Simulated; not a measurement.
**How the smearing shapes the phonons of Li2Nb in the C11b ordering**

Aim: see how the phonons of Li2Nb in the C11b ordering along the first symmetry line respond to the electronic smearing. The first relaxation steps of the session are not shown, so no cell shown is the starting entry, unless a step says so.

Method: DFT PBE, scalar-relativistic, plane waves, PAW.

The structure was built from a prototype and need not be the compound's stable phase.

**1. The cell after earlier relaxation steps**

Symmetry: I4/mmm, No. 139, tetragonal system. Conventional cell: a = 2.663 Å, b = 2.663 Å, c = 15.001 Å, α = 90.00°, β = 90.00°, γ = 90.00°. Nearest to Nb lie 4 Nb at 2.66 Å. Nearest to Li lie 4 Li at 2.66 Å. Farther neighbours are not listed.

**2. Tight relaxation**

Residual forces and stress shift phonon frequencies, so the cell is relaxed again, with tight thresholds and the mesh and smearing of this input. Earlier relaxation steps are not shown.

input.yaml reads:

```yaml
crystal:
  lattice:
    - [2.66310755, 0.0, -1.2944e-06]
    - [0.0, 2.66310755, -1.2944e-06]
    - [1.3315574206, 1.3315574206, 7.500333834]
  atoms:
    - { symbol: Nb, position: [0.0, 0.0, 0.0] }
    - { symbol: Li, position: [0.6632803971, 0.6632803971, 0.6734392057] }
    - { symbol: Li, position: [0.3367196029, 0.3367196029, 0.3265607943] }
kpoints:
  mp_grid: { grid: [12, 12, 12] }
hamiltonian:
  xc: pbe
scf:
  occupations: { method: methfessel_paxton, width: 0.2 }
output:
  forces: true
  stress: true
  eigenvalues: true
relax:
  adjacent_minimum: "off"
  f_tol: 0.001
  max_steps: 60
  cell: { stress_tol: 0.01 }
```

Started as:

```
> dft run input.yaml --threads 4 --pin off --max-ram 8192MiB --backend cpu --events-out ev --progress --plain --runs-dir out
```

Numbers of over 12 decimals in the logs are rounded to 6 here.

Output:

```text
[the first part of the log is left out]
  E_vxc        = -238.655424  (∫ρ·V_xc dr)
  E_paw        = -3115.992674  (= ΣΔE_a)
  E_vpaw       = -133.601935  (= ΣTr[D̂ρ^β])
  E_aug_tail   = 0.000044  (compensation charges beyond the density's cutoff)
  E_ewald      = -935.040779
  E_smearing   = -0.004706  (= −TS)
  E_closure    = 0.000000  (closes the sum)
  Σ components = -4960.738854   (vs F -4960.738854, Δ=0.00e0)
--- Forces (eV/Å), atoms counted from 1 ---
  atom   1  Nb     0.00000000     0.00000000     0.00000000
  atom   2  Li     0.00000000     0.00000000     0.00002255
  atom   3  Li    -0.00000000    -0.00000000    -0.00002255
  max |Σ_I F_I| component: 3.39e-21 eV/Å
--- Stress (GPa, compression-positive) ---
       -0.000033       0.000000       0.000000
        0.000000      -0.000033       0.000000
        0.000000       0.000000       0.004228
  P = ⅓ Tr σ = 0.0014 GPa (0.014 kbar)
--- Band table (eV; the first three rows and the last of 163) ---
  k-point 0: bands = ["-47.7488", "-38.9541", "-38.9470", "-23.7917", "-22.9382", "-22.9382", "2.1214", "4.0815", "4.2713", "5.4430", "6.1070", "10.4244", "10.4244", "12.4614"]
  k-point 1: bands = ["-47.7488", "-38.9541", "-38.9470", "-23.7917", "-22.9382", "-22.9382", "2.1266", "4.0718", "4.2713", "5.3780", "6.1945", "10.4245", "10.4245", "12.4614"]
  k-point 2: bands = ["-47.7488", "-38.9541", "-38.9470", "-23.7917", "-22.9382", "-22.9382", "2.1414", "4.0440", "4.2713", "5.2506", "6.3860", "10.4247", "10.4247", "12.4614"]
  k-point 162: bands = ["-47.2969", "-38.8965", "-38.8965", "-24.3547", "-24.3547", "-23.3842", "3.0710", "6.0958", "6.0958", "9.1137", "10.8987", "10.8987", "12.9638", "12.9638"]
--- Relaxed structure (3 steps of the walk, 2 accepted, 1 SCFs on fresh bases) ---
  F+E_penalty+E_count = -4960.73885386 eV   max|allowed force component| = 2.255e-5 eV/Å   (the final SCF, on the basis selected at the relaxed cell)
  cell:  # Å, volume = 53.1837 Å³
    - [2.662777, -3.145378256408277e-13, -1.2942519520135218e-6]
    - [-3.14537825640823e-13, 2.662777, -1.2942519520135123e-6]
    - [1.331392, 1.331392, 7.500817]
  atoms:
    - { symbol: Nb, position: [0, 0, 0] }
    - { symbol: Li, position: [0.663304, 0.663304, 0.673392] }
    - { symbol: Li, position: [0.336696, 0.336696, 0.326608] }
```

It took 5.8 s on 4 threads of Arm Neoverse V2, shared host; peak memory 0.44 GiB.

Little changed from the start: no atom moved by 0.005 Å and no cell edge by 0.1 %.

This step gave:

| Quantity | Value |
| --- | --- |
| pressure | 0.001387 GPa |
| volume per atom | 17.73 Å³ |
| metallic on mesh | yes |
| gap on the k-mesh | 0 eV |

The largest force is now 2.3e-5 eV/Å and the largest stress component 0.0042 GPa, small enough for phonons.

**3. Wavevectors along a line: Fermi–Dirac smearing of 0.1 eV**

The smearing blurs the Fermi surface that screens the phonons; a Fermi–Dirac width is an electronic temperature.

input.yaml reads:

```yaml
crystal:
  lattice:
    - [2.6627767488, 0.0, -1.2943e-06]
    - [0.0, 2.6627767488, -1.2943e-06]
    - [1.3313920202, 1.3313920202, 7.5008168222]
  atoms:
    - { symbol: Nb, position: [0.0, 0.0, 0.0] }
    - { symbol: Li, position: [0.6633039292, 0.6633039292, 0.6733921416] }
    - { symbol: Li, position: [0.3366960708, 0.3366960708, 0.3266078584] }
kpoints:
  mp_grid: { grid: [16, 16, 16] }
hamiltonian:
  xc: pbe
scf:
  occupations: { method: fermi_dirac, width: 0.1 }
output:
  eigenvalues: true
phonons:
  method: dfpt
  qpoints:
    - [0, 0, 0]
    - [0.0625, 0.0625, 0.0625]
    - [0.1875, 0.1875, 0.1875]
    - [0.3125, 0.3125, 0.3125]
    - [0.4375, 0.4375, 0.4375]
```

Output:

```text
Warning: crystal.symmetry: narrowed to the stabiliser of the run's FFT grids — unitary ops 16 → 4. A phonons.method: dfpt run fills in the rows of the dynamical matrix that it does not solve by its symmetry operations, which is exact only for operations that map its FFT grids onto themselves: filled in by any other, the frequencies could depend on the order in which like atoms are typed, or, by more than the grids' own error, on where the crystal sits among the grids' points. Excluded: 12 operations. The run can therefore solve more perturbations, solve them on more k-points, or both, and cost more. [rest of the remark cut]
[...]
Crystal: 3 atoms, lattice volume = 53.184 Å³
Basis set: ecut = 420 eV, 1029 PW (Γ), exchange–correlation on 36×36×108 points (8 copies of the dense FFT grid, shifted against one another)
Bands: 14, of which v1, the nominal top of the filled ones, is band 10 counted from 1 (9 counted from 0)
Symmetry: 16 space group operations
k-points: 1098 of 4096 (irreducible under 4 space group operations)
[...]
SCF iter   1: F=—  HF=-4960.787111 eV  |F-HF|=—  |Δ(HF+E_count)|=         —  Δρ=5.68e-3  dr2=8.99e-3  ethr=1.77e-3  ⟨swp⟩=4.8  Hψ=76635  notcnv=0
[...]
SCF iter   9: F=-4960.786104 eV  HF=-4960.786104 eV  |F-HF|=0.00e0  |Δ(HF+E_count)|=  1.91e-11  Δρ=5.06e-8  dr2=1.54e-12  ethr=1.00e-12  ⟨swp⟩=5.1  Hψ=58140  notcnv=0
SCF 1 converged in 9 iterations: F = -4960.786104 eV  dr2 = 1.54e-12
[...]
NSCF: frozen V_eff on 349 k-points
[...]
DFPT response loops at q = (0, 0, 0) (fractional): preconditioner auto → Kerker (q_TF=auto, 2.298 Å⁻¹) (partly filled bands, converged f_vac=0.000); β = 1.00, the filter's whole step (`scf.mixing.beta` (0.50) is not read by the response loops under this deck's `scf.mixing.preconditioner`; to damp them name `kerker` or `kerker_dos`, under which they read `scf.mixing.beta`, and type it under 1.00, their step now; both keys bind the ground state too); Broyden in place of MSR1
[...]
phonons.qpoints, q = [0.0625, 0.0625, 0.0625]: its response loops start from zero, take more passes and end by a threshold: the memory limit or budget leaves too little room for the subspace of the ground state's own states beside the solves, or none could be made (phonons.method)
[...]
SCF converged after 9 iterations
Free energy (F): -4960.786104 eV
[...]
Internal energy: -4960.702285 eV  (E = F + TS)
E sigma→0 (E₀):  -4960.744194 eV
Entropy (-TS):   -0.083818 eV (-27.939 meV/atom)
Fermi energy:    6.857772 eV
[...]
--- Band table (eV; the first three rows and the last of 1098) ---
  k-point 0: bands = [... 6 lower, 2.1176, 4.0781, 4.2560, 5.4465, 6.1037, 10.4146, 10.4146, 12.4471]
  k-point 1: bands = [... 6 lower, 2.1205, 4.0727, 4.2560, 5.4070, 6.1559, 10.4147, 10.4147, 12.4471]
  k-point 2: bands = [... 6 lower, 2.1291, 4.0571, 4.2560, 5.3176, 6.2821, 10.4148, 10.4148, 12.4471]
  k-point 1097: bands = [... 6 lower, 3.0604, 6.0751, 6.1028, 9.1098, 10.6020, 11.6696, 11.8125, 13.5447]
--- Phonons (Γ-DFPT): 4 representative perturbations + reference (Σ response iterations 12) ---
  ASR residual: 4.787e-4 → 0.000e0 eV/Å²; symmetrization residual: 1.163e-6 eV/Å²
  The last average, over the group as it would stand without the narrowing to the FFT grids, took up to 2.464e-6 eV/Å² of the zone centre's force constants
  ASR residual per site (eV/Å²): 4.79e-4 1.94e-5 1.94e-5
  Γ frequencies (cm⁻¹): 0.00 0.00 0.00 168.89 168.89 176.46 176.46 271.94 328.71
  non-analytic LO–TO correction: not included (Born effective charges unavailable; polar crystals: no LO–TO splitting at Γ)
--- Phonons (arbitrary-q DFPT): 5 explicit q-points ---
  q = [0, 0, 0] (of the zone-centre solve; hermiticity 7.08e-7, symmetrization 5.27e-13, taken by the last average 7.73e-7): -0.00 -0.00 0.00 168.89 168.89 176.46 176.46 271.94 328.71
  q = [0.0625, 0.0625, 0.0625] (4 solved perturbations in 12544 linear systems a pass and spin channel, the states on 4096 of 4096 k-point pairs; hermiticity 1.12e-6, symmetrization 7.70e-13, taken by the last average 7.30e-7): 22.55 41.33 42.97 174.11 182.93 190.13 194.20 269.43 328.42
[...]
sum rule: each row above includes the acoustic sum rule's correction from the zone centre's row sums; it moved no ω² by more than (1.18 cm⁻¹)²
```

Run time: 22 min. Hardware: 4 threads; peak memory 5 GiB; 87 min of CPU time.

Each wavevector solved by linear response. Table of frequency by |q| along the line; 7 of 9 lines:

| \|q\| along the line (Å⁻¹) | mode 1 (cm⁻¹) | mode 2 (cm⁻¹) | mode 3 (cm⁻¹) | mode 4 (cm⁻¹) | mode 5 (cm⁻¹) | mode 6 (cm⁻¹) | mode 7 (cm⁻¹) |
| --- | --- | --- | --- | --- | --- | --- | --- |
| 0.000 | 0 | 0 | 0 | 169 | 169 | 176 | 176 |
| 0.209 | 22.6 | 41.3 | 43.0 | 174 | 183 | 190 | 194 |
| 0.626 | 67.9 | 88.1 | 117 | 226 | 257 | 263 | 264 |
| 1.043 | 63.5 | 129 | 149 | 260 | 284 | 319 | 332 |
| 1.460 | -82.5 | 192 | 197 | 260 | 262 | 387 | 390 |

**4. Outcome**

```
phonon run of the rows without a label of their own        : PBE, k 16×16×16
lowest branch at the last solved point, Fermi–Dirac 0.1 eV : -82.5 cm⁻¹ at |q| = 1.46 Å⁻¹
```

What this shows: The structure was built by hand as an ordered model, and its stability against other phases was not tested.

[Logs are printed without paths, hosts, clocks, repeated set-up lines and the standing remarks that a program may print on its own settings, such as how far it seeks lower states.]

[Hosts, paths, dates, database ids (printed as entryN), source tags and the programs' standing remarks are cut or masked in the printed files.]
